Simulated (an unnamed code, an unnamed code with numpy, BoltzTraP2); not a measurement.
# Carriers in Li3SF (invented, antiperovskite type), part 2 of 3

Wanted: the gap, valleys, effective masses and constant-relaxation-time transport of Li3SF (invented, antiperovskite type).

unnamed code; DFT PBEsol, scalar-relativistic, plane waves, PAW.

So far, gap on the ground-state mesh (eV): step 2 (a first look on a coarse mesh) 2.60; step 3 (relaxing cell and atoms, k-mesh 6×6×6, smearing width 0.02 eV) 3.90. The relaxed cell has a = 4.463 Å (conventional setting).

## Step 5: Tight relaxation

The runs that follow take small differences, which need a base closer to rest than an ordinary relaxation gives.

input.yaml

```yaml
crystal:
  lattice:
    - [4.4631002012, 0.0, 0.0]
    - [0.0, 4.4631002012, 0.0]
    - [0.0, 0.0, 4.4631002012]
  atoms:
    - { symbol: F, position: [0.0, 0.0, 0.0] }
    - { symbol: S, position: [0.5, 0.5, 0.5] }
    - { symbol: Li, position: [0.5, 0.5, 0.0] }
    - { symbol: Li, position: [0.5, 0.0, 0.5] }
    - { symbol: Li, position: [0.0, 0.5, 0.5] }
kpoints:
  mp_grid: { grid: [6, 6, 6] }
hamiltonian:
  xc: pbesol
scf:
  occupations: { method: fixed }
output:
  forces: true
  stress: true
  eigenvalues: true
relax:
  adjacent_minimum: "off"
  f_tol: 0.001
  max_steps: 60
  cell: { stress_tol: 0.01 }
```

Started as:

```sh
> dft run input.yaml --threads 4 --pin off --max-ram 9216MiB --backend cpu --events-out ev --progress --plain --runs-dir out
```

Numbers of over 12 decimals in the logs are rounded to 6 here.

The program printed:

```text
[...]
Crystal: 5 atoms, lattice volume = 88.902 Å³
Basis set: ecut = 420 eV, 1743 PW (Γ), exchange–correlation on 60×60×60 points (8 copies of the dense FFT grid, shifted against one another)
Bands: 16, of which v1, the nominal top of the filled ones, is band 11 counted from 1 (10 counted from 0)
Symmetry: 48 space group operations
[...]
k-points: 20 of 216
[...]
--- Relaxed structure (1 steps of the walk, 1 accepted, 1 SCFs on fresh bases) ---
[...]
cell:  # Å, volume = 88.9017 Å³
    - [4.4631002012, 0.0, 0.0]
    - [0.0, 4.4631002012, 0.0]
    - [0.0, 0.0, 4.4631002012]
  atoms:
    - { symbol: F, position: [0.0, 0.0, 0.0] }
    - { symbol: S, position: [0.5, 0.5, 0.5] }
    - { symbol: Li, position: [0.5, 0.5, 0.0] }
    - { symbol: Li, position: [0.5, 0.0, 0.5] }
    - { symbol: Li, position: [0.0, 0.5, 0.5] }
[key lines of the parts left out:]
SCF converged after 6 iterations
Free energy (F): -2298.846102 eV
Fermi energy:    -0.394181 eV
P = ⅓ Tr σ = 0.0017 GPa (0.017 kbar)
```

Run time: 0.52 s. Hardware: 4 threads of AMD EPYC 9R45, shared host; peak memory 0.4 GiB.

Little changed from the start: no atom moved by 0.005 Å and no cell edge by 0.1 %.

This step gave:

| Item | Value |
| --- | --- |
| pressure | 0.001701 GPa |

## Step 6: Band mesh and path

A mesh of 12×12×12 points at fixed density shows where the extrema lie and feeds the interpolation.

input.yaml, the sections that differ from step 5:

```yaml
kpoints:
  mp_grid: { grid: [6, 6, 6] }
  band_path:
    path:
      - [[0.0, 0.0, 0.0], [0.0, 0.5, 0.0], [0.5, 0.5, 0.0], [0.0, 0.0, 0.0], [0.5, 0.5, 0.5], [0.0, 0.5, 0.0]]
      - [[0.5, 0.5, 0.5], [0.5, 0.5, 0.0]]
    npoints: 8
scf:
  occupations: { method: gaussian, width: 0.01 }
  n_extra_bands: 11
output:
  eigenvalues: true
  boltztrap: { nscf_kmesh: [12, 12, 12] }
checkpoint:
  read: start.run
  write: ck
  compress: false
  write_wavefunctions: false
  write_every: 100000
# crystal, hamiltonian: as in step 5
# relax: removed
```

The program printed:

```text
Warning: checkpoint.read: basis.xc_grid differs: saved 2, current 1 (points along each axis for each point of the dense box; where the key is left out runs that use forces, runs that use the stress, dielectric runs by a finite field, finite-displacement phonons, runs of phonons.displacement_patterns under a GGA or a meta-GGA, phonons by method: dfpt, dielectric runs by the response, runs on support functions, runs on [...]
[...]
Crystal: 5 atoms, lattice volume = 88.902 Å³
Basis set: ecut = 420 eV, 1743 PW (Γ)
Bands: 22, of which v1, the nominal top of the filled ones, is band 11 counted from 1 (10 counted from 0)
Symmetry: 48 space group operations
[...]
k-points: 20 of 216
[...]
SCF iter   2: F=-2298.846029 eV  HF=-2298.846029 eV  |F-HF|=1.66e-9  |Δ(HF+E_count)|=   5.77e-9  Δρ=2.13e-6  dr2=1.09e-9  ethr=1.93e-11  ⟨swp⟩=4.0  Hψ=1136  notcnv=0
SCF 1 converged in 2 iterations: F = -2298.846029 eV  dr2 = 1.09e-9
[...]
NSCF: frozen V_eff on 50 k-points
[...]
SCF converged after 2 iterations
Free energy (F): -2298.846029 eV
[...]
Internal energy: -2298.846029 eV  (E = F + TS)
E sigma→0 (E₀):  -2298.846029 eV
Fermi energy:    1.556178 eV
[...]
--- Band table (eV; the first three rows and the last of 20) ---
  k-point 0: bands = [... 7 lower, -1.7970, -0.5796, -0.5796, -0.5796, 3.5064, 7.3452, 7.3452, 9.6714, ... 7 higher]
  k-point 1: bands = [... 7 lower, -1.7304, -0.7001, -0.6215, -0.6215, 3.8927, 7.2028, 7.4359, 8.6106, ... 7 higher]
  k-point 2: bands = [... 7 lower, -1.5715, -0.9213, -0.7306, -0.7306, 4.8538, 6.7792, 7.5989, 7.5989, ... 7 higher]
  k-point 19: bands = [... 7 lower, -1.1830, -1.0841, -1.0841, -1.0841, 4.8045, 4.8045, 4.8045, 9.5184, ... 7 higher]
```

It took 0.75 s on 4 threads; peak memory 0.4 GiB; 2.5 s of CPU time.

Numbers from this step:

```
free energy : -2298.8460 eV
```

Electronic bands along the path, in eV, zero at the Fermi level of the run; v1 is the highest filled band, c1 the lowest empty one:

```csv
point,v4,v3,v2,v1,c1,c2,c3,c4
Γ,-3.35,-2.14,-2.14,-2.14,1.95,5.79,5.79,8.12
halfway,-3.21,-2.37,-2.23,-2.23,2.77,5.47,5.99,6.47
X,-3.02,-2.58,-2.37,-2.37,4.37,4.45,5.69,5.69
halfway,-2.95,-2.34,-2.20,-2.17,3.07,4.86,5.64,5.65
M,-2.88,-2.32,-1.95,-1.95,2.19,5.61,5.61,5.99
halfway,-3.10,-2.45,-2.27,-2.06,3.09,4.70,5.70,6.45
Γ,-3.35,-2.14,-2.14,-2.14,1.95,5.79,5.79,8.12
halfway,-3.21,-2.27,-2.21,-2.21,3.30,4.49,4.49,5.84
R,-2.74,-2.64,-2.64,-2.64,3.25,3.25,3.25,7.96
halfway,-2.88,-2.50,-2.17,-2.10,3.17,3.85,4.47,6.14
X,-3.02,-2.58,-2.37,-2.37,4.37,4.45,5.69,5.69
jump to R,-2.74,-2.64,-2.64,-2.64,3.25,3.25,3.25,7.96
halfway,-2.81,-2.49,-2.15,-2.15,2.69,3.92,3.92,6.79
M,-2.88,-2.32,-1.95,-1.95,2.19,5.61,5.61,5.99
```

On this path the gap is indirect, 3.90 eV, with the valence top at M and the conduction bottom at Γ. The least direct gap is 4.09 eV.

## Step 7: Curvature at the band edges

Central differences along 13 directions give the curvature at each extremum. Two step lengths are used, which the caption names.

input.yaml, the sections that differ from step 6:

```yaml
kpoints:
  mp_grid: { grid: [6, 6, 6] }
output:
  eigenvalues: true
  eigenstates:
    kpoints:
      - [0.0, 0.0, 0.0]
      - [0.005682596, 0.0, 0.0]
      - [0.0, 0.005682596, 0.0]
      - [0.0, 0.0, 0.005682596]
      - [0.004018202, 0.004018202, 0.0]
      - [0.004018202, -0.004018202, 0.0]
      - [0.004018202, 0.0, 0.004018202]
      - [0.004018202, 0.0, -0.004018202]
      [... 151 more points cut here ...]
# crystal, hamiltonian, scf, checkpoint: as in step 6
```

The program printed:

```text
[...]
Crystal: 5 atoms, lattice volume = 88.902 Å³
Basis set: ecut = 420 eV, 1743 PW (Γ)
Bands: 22, of which v1, the nominal top of the filled ones, is band 11 counted from 1 (10 counted from 0)
Symmetry: 48 space group operations
[...]
k-points: 20 of 216
[...]
SCF iter   2: F=-2298.846029 eV  HF=-2298.846029 eV  |F-HF|=1.66e-9  |Δ(HF+E_count)|=   5.77e-9  Δρ=2.13e-6  dr2=1.09e-9  ethr=1.93e-11  ⟨swp⟩=4.0  Hψ=1136  notcnv=0
SCF 1 converged in 2 iterations: F = -2298.846029 eV  dr2 = 1.09e-9
[...]
SCF converged after 2 iterations
Free energy (F): -2298.846029 eV
[...]
Internal energy: -2298.846029 eV  (E = F + TS)
E sigma→0 (E₀):  -2298.846029 eV
Fermi energy:    1.556178 eV
[...]
--- Band table (eV; the first three rows and the last of 20) ---
  k-point 0: bands = [... 7 lower, -1.7970, -0.5796, -0.5796, -0.5796, 3.5064, 7.3452, 7.3452, 9.6714, ... 7 higher]
  k-point 1: bands = [... 7 lower, -1.7304, -0.7001, -0.6215, -0.6215, 3.8927, 7.2028, 7.4359, 8.6106, ... 7 higher]
  k-point 2: bands = [... 7 lower, -1.5715, -0.9213, -0.7306, -0.7306, 4.8538, 6.7792, 7.5989, 7.5989, ... 7 higher]
  k-point 19: bands = [... 7 lower, -1.1830, -1.0841, -1.0841, -1.0841, 4.8045, 4.8045, 4.8045, 9.5184, ... 7 higher]
```

Elapsed: 0.89 s, on 4 threads; peak memory 0.47 GiB; 3.1 s of CPU time.

Numbers from this step:

```yaml
gap: 3.901 eV
least_direct_gap_at_the_extrema: 4.086 eV
```

Principal masses from central differences at 0.008 and 0.03 1/Å; none where several bands meet, where no mass tensor could be fitted or where the gap at the point is too small for a parabola. Band extrema:

```
      band  point  k1    k2    k3  valleys in the zone  degeneracy  E - E_VBM (eV)  direct gap there (eV)  m1 (m_e)  m2 (m_e)  m3 (m_e)  DOS mass of one valley (m_e)  conductivity mass (m_e)  non-parabolicity (1/eV)
conduction      Γ   0     0     0                    1           1           3.901                  4.086     0.515     0.515     0.515                         0.515                    0.515                        -
conduction      M   0  -0.5  -0.5                    3           1            4.14                   4.14     0.485     0.485     0.802                         0.573                    0.558                        -
   valence      M   0  -0.5  -0.5                    3           2               0                   4.14         -         -         -                             -                        -                        -
```

Cartesian directions of the cell. Directional masses, by row:

```csv
band,point,branch from the edge,offset from the edge (eV),m along 100 (m_e),m along 010 (m_e),m along 001 (m_e),m along 110 (m_e),m along 101 (m_e),m along 011 (m_e),m along 111 (m_e)
conduction,Γ,1,0,0.515,0.515,0.515,0.515,0.515,0.515,0.515
conduction,M,1,0,0.802,0.485,0.485,0.604,0.604,0.485,0.558
valence,M,1,0,2.37,1.82,1.82,2.11,2.11,6.18,3.97
valence,M,2,0,2.37,1.7,1.7,2,2,1.01,1.26
```

Band alignment, in eV, zero at the valence-band maximum:

|  | energy (eV) |
| --- | --- |
| conduction Γ | 3.90 |
| conduction M | 4.14 |
| valence M | 0.00 |
| valence M | 0.00 |

The refined gap is 3.901 eV, within a few meV of the value on the ground-state mesh.

## Step 8: Boltzmann transport at constant relaxation time

Boltzmann transport with one relaxation time: doping only moves the chemical potential, and τ drops out of the Seebeck and Hall coefficients.

This step: DFT PBEsol, scalar-relativistic, plane waves, PAW (unnamed code with numpy post-processing).

Numbers from this step:

| Property | Result |
| --- | --- |
| hole density-of-states mass at 300 K | 8.66 m_e, all valleys |
| electron density-of-states mass at 300 K | 0.525 m_e, all valleys; rough where light |
| gap used | 3.901 eV |

Rigid bands, constant relaxation time; rows that the mesh does not resolve are left out; x, y and z agree. Transport, by row, the first 40 of 48 rows:

| T (K) | doping (cm^-3, + holes) | mu - E_VBM (eV) | S x (uV/K) | sigma/tau x (1/(Ω m s)) | kappa_e/tau x (W/(m K s)) | S² sigma/tau x (W/(m K² s)) | R_H, B along z (cm³/C) | Lorenz number (1e-8 V²/K²) | conductivity mass (m_e) | minority/majority carriers | mean S with tau ~ 1/DOS (uV/K) |
| --- | --- | --- | --- | --- | --- | --- | --- | --- | --- | --- | --- |
| 300 | -1.00e21 | 4.316 | -41.6 | 4.57e19 | 3.26e14 | 7.92e10 | -0.00615 | 2.38 | 0.616 | 2.00e-73 | -20 |
| 300 | -3.00e20 | 4.163 | -65 | 1.46e19 | 1.15e14 | 6.17e10 | -0.0207 | 2.62 | 0.579 | 2.40e-70 | 8.3 |
| 300 | -1.00e20 | 4.043 | -75.2 | 5.12e18 | 3.69e13 | 2.90e10 | -0.0624 | 2.4 | 0.55 | 7.70e-68 | -40.3 |
| 300 | -3.00e19 | 3.957 | -138.5 | 1.58e18 | 9.86e12 | 3.02e10 | -0.208 | 2.09 | 0.536 | 7.10e-66 | -100.4 |
| 300 | -1.00e19 | 3.911 | -218.8 | 5.30e17 | 3.10e12 | 2.54e10 | -0.624 | 1.95 | 0.532 | 1.30e-64 | -175.5 |
| 300 | -3.00e18 | 3.873 | -317.2 | 1.59e17 | 9.03e11 | 1.60e10 | -2.08 | 1.89 | 0.53 | 1.80e-63 | -270.7 |
| 300 | -1.00e18 | 3.843 | -410.3 | 5.32e16 | 2.98e11 | 8.95e9 | -6.24 | 1.87 | 0.53 | 1.80e-62 | -362.7 |
| 300 | -1.00e17 | 3.783 | -608 | 5.32e15 | 2.97e10 | 1.96e9 | -62.4 | 1.86 | 0.53 | 1.80e-60 | -559.9 |
| 300 | 1.00e17 | 0.2266 | 970.2 | 1.22e15 | 6.16e9 | 1.15e9 | 49.3 | 1.68 | 2.31 | 1.80e-60 | 909.4 |
| 300 | 1.00e18 | 0.167 | 771.8 | 1.22e16 | 6.16e10 | 7.27e9 | 4.93 | 1.68 | 2.31 | 1.80e-62 | 711 |
| 300 | 3.00e18 | 0.1386 | 677.1 | 3.66e16 | 1.85e11 | 1.68e10 | 1.64 | 1.68 | 2.31 | 2.00e-63 | 616.4 |
| 300 | 1.00e19 | 0.1074 | 573.5 | 1.22e17 | 6.16e11 | 4.01e10 | 0.493 | 1.68 | 2.31 | 1.80e-64 | 512.8 |
| 300 | 3.00e19 | 0.0787 | 479.1 | 3.66e17 | 1.85e12 | 8.39e10 | 0.164 | 1.68 | 2.31 | 2.00e-65 | 418.5 |
| 300 | 1.00e20 | 0.0468 | 376.2 | 1.21e18 | 6.16e12 | 1.72e11 | 0.0492 | 1.69 | 2.32 | 1.70e-66 | 316.1 |
| 300 | 3.00e20 | 0.016 | 284 | 3.60e18 | 1.85e13 | 2.90e11 | 0.0163 | 1.71 | 2.35 | 1.80e-67 | 224.7 |
| 300 | 1.00e21 | -0.0228 | 188.4 | 1.15e19 | 6.17e13 | 4.07e11 | 0.00481 | 1.79 | 2.45 | 1.20e-68 | 129.8 |
| 600 | -1.00e21 | 4.306 | -79.3 | 4.51e19 | 6.21e14 | 2.83e11 | -0.00616 | 2.3 | 0.625 | 1.60e-36 | -32.8 |
| 600 | -3.00e20 | 4.139 | -120.9 | 1.44e19 | 2.25e14 | 2.11e11 | -0.0207 | 2.6 | 0.586 | 1.40e-34 | -23.6 |
| 600 | -1.00e20 | 4.019 | -158.5 | 5.01e18 | 7.97e13 | 1.26e11 | -0.0623 | 2.65 | 0.562 | 4.10e-33 | -78.2 |
| 600 | -3.00e19 | 3.921 | -234.1 | 1.54e18 | 2.25e13 | 8.41e10 | -0.208 | 2.44 | 0.55 | 9.10e-32 | -164.2 |
| 600 | -1.00e19 | 3.853 | -320.3 | 5.15e17 | 7.27e12 | 5.29e10 | -0.624 | 2.35 | 0.547 | 1.00e-30 | -252.1 |
| 600 | -3.00e18 | 3.786 | -421.1 | 1.55e17 | 2.15e12 | 2.75e10 | -2.08 | 2.32 | 0.545 | 1.20e-29 | -353.3 |
| 600 | -1.00e18 | 3.728 | -514.9 | 5.17e16 | 7.15e11 | 1.37e10 | -6.24 | 2.31 | 0.545 | 1.10e-28 | -447.2 |
| 600 | -1.00e17 | 3.608 | -713 | 5.17e15 | 7.14e10 | 2.63e9 | -62.4 | 2.3 | 0.545 | 1.10e-26 | -645.3 |
| 600 | 1.00e17 | 0.5204 | 1062 | 8.74e14 | 6.73e9 | 9.86e8 | 43.7 | 1.28 | 3.22 | 1.20e-26 | 1001 |
| 600 | 1.00e18 | 0.4013 | 863.4 | 8.74e15 | 6.73e10 | 6.52e9 | 4.37 | 1.28 | 3.22 | 1.20e-28 | 802.7 |
| 600 | 3.00e18 | 0.3445 | 768.8 | 2.62e16 | 2.02e11 | 1.55e10 | 1.46 | 1.28 | 3.22 | 1.30e-29 | 708 |
| 600 | 1.00e19 | 0.2822 | 665 | 8.74e16 | 6.73e11 | 3.86e10 | 0.436 | 1.28 | 3.22 | 1.10e-30 | 604.3 |
| 600 | 3.00e19 | 0.2253 | 570.4 | 2.62e17 | 2.02e12 | 8.52e10 | 0.145 | 1.28 | 3.23 | 1.30e-31 | 509.8 |
| 600 | 1.00e20 | 0.1626 | 467 | 8.70e17 | 6.71e12 | 1.90e11 | 0.0434 | 1.29 | 3.24 | 1.10e-32 | 406.4 |
| 600 | 3.00e20 | 0.1046 | 373.1 | 2.59e18 | 2.00e13 | 3.60e11 | 0.0143 | 1.29 | 3.27 | 1.20e-33 | 312.8 |
| 600 | 1.00e21 | 0.0384 | 272.1 | 8.36e18 | 6.51e13 | 6.19e11 | 0.00415 | 1.3 | 3.37 | 1.00e-34 | 212.6 |
| 900 | -1.00e21 | 4.287 | -111.3 | 4.42e19 | 8.77e14 | 5.48e11 | -0.00616 | 2.21 | 0.638 | 4.80e-24 | -44 |
| 900 | -3.00e20 | 4.104 | -169.4 | 1.41e19 | 3.13e14 | 4.05e11 | -0.0207 | 2.47 | 0.6 | 1.70e-22 | -60.3 |
| 900 | -1.00e20 | 3.974 | -229.5 | 4.86e18 | 1.15e14 | 2.56e11 | -0.0623 | 2.62 | 0.58 | 2.70e-21 | -122.5 |
| 900 | -3.00e19 | 3.858 | -315.4 | 1.48e18 | 3.50e13 | 1.47e11 | -0.208 | 2.63 | 0.571 | 4.10e-20 | -213.9 |
| 900 | -1.00e19 | 3.766 | -404.4 | 4.96e17 | 1.17e13 | 8.12e10 | -0.624 | 2.62 | 0.568 | 4.00e-19 | -304.7 |
| 900 | -3.00e18 | 3.67 | -506.1 | 1.49e17 | 3.50e12 | 3.82e10 | -2.08 | 2.61 | 0.567 | 4.60e-18 | -407.1 |
| 900 | -1.00e18 | 3.584 | -600.2 | 4.98e16 | 1.17e12 | 1.79e10 | -6.24 | 2.61 | 0.566 | 4.20e-17 | -501.4 |
| 900 | -1.00e17 | 3.405 | -798.3 | 4.98e15 | 1.17e11 | 3.17e9 | -62.4 | 2.61 | 0.566 | 4.20e-15 | -699.6 |

Mean of the diagonal. The Seebeck coefficient by p-type doping:

```csv
p-type doping (cm^-3),300 K (μV/K),600 K (μV/K),900 K (μV/K)
1.0e17,970,1062,1102
1.0e18,772,863,904
3.0e18,677,769,809
1.0e19,574,665,706
3.0e19,479,570,611
1.0e20,376,467,507
3.0e20,284,373,413
1.0e21,188,272,310
```

The density of states has structure finer than the step of the table below, so its rows give means over 0.25 eV, whole bins alone (the curve runs from -1.5 to 5.38 eV). Peaks (eV: height): -1.380: 22.1, -0.420: 14.9, -0.180: 19.0, 5.060: 3.25.

Density of states against energy, zero at the valence-band maximum; means over each step:

```
energy (eV)  density of states (states/eV/cell)
      -1.25                                11.8
      -1.00                                5.70
      -0.75                               0.644
      -0.50                                8.25
      -0.25                                13.1
       0.00                                2.48
       0.25                                   0
       0.50                                   0
       0.75                                   0
       1.00                                   0
       1.25                                   0
       1.50                                   0
       1.75                                   0
       2.00                                   0
       2.25                                   0
       2.50                                   0
       2.75                                   0
       3.00                                   0
       3.25                                   0
       3.50                                   0
       3.75                              3.0e-4
       4.00                              0.0708
       4.25                               0.420
       4.50                               0.843
       4.75                                1.32
       5.00                                2.45
       5.25                                2.11
```

Settings: bands on 12×12×12 points, 599 star functions (5 a point), sums on 77×77×77; no shift of the gap.

The thermal density-of-states mass of electrons, 0.53 mₑ, agrees with 0.52 mₑ from the curvature and the valley count.

(Part 2 of 3 ends here.)

[Launcher and loader lines and one remark on files are left out of these logs.]

[Logs are printed without paths, hosts, clocks, repeated set-up lines and the standing remarks that a program may print on its own settings, such as how far it seeks lower states.]

[Hosts, paths, dates, database ids (printed as entryN), source tags and the programs' standing remarks are cut or masked in the printed files.]
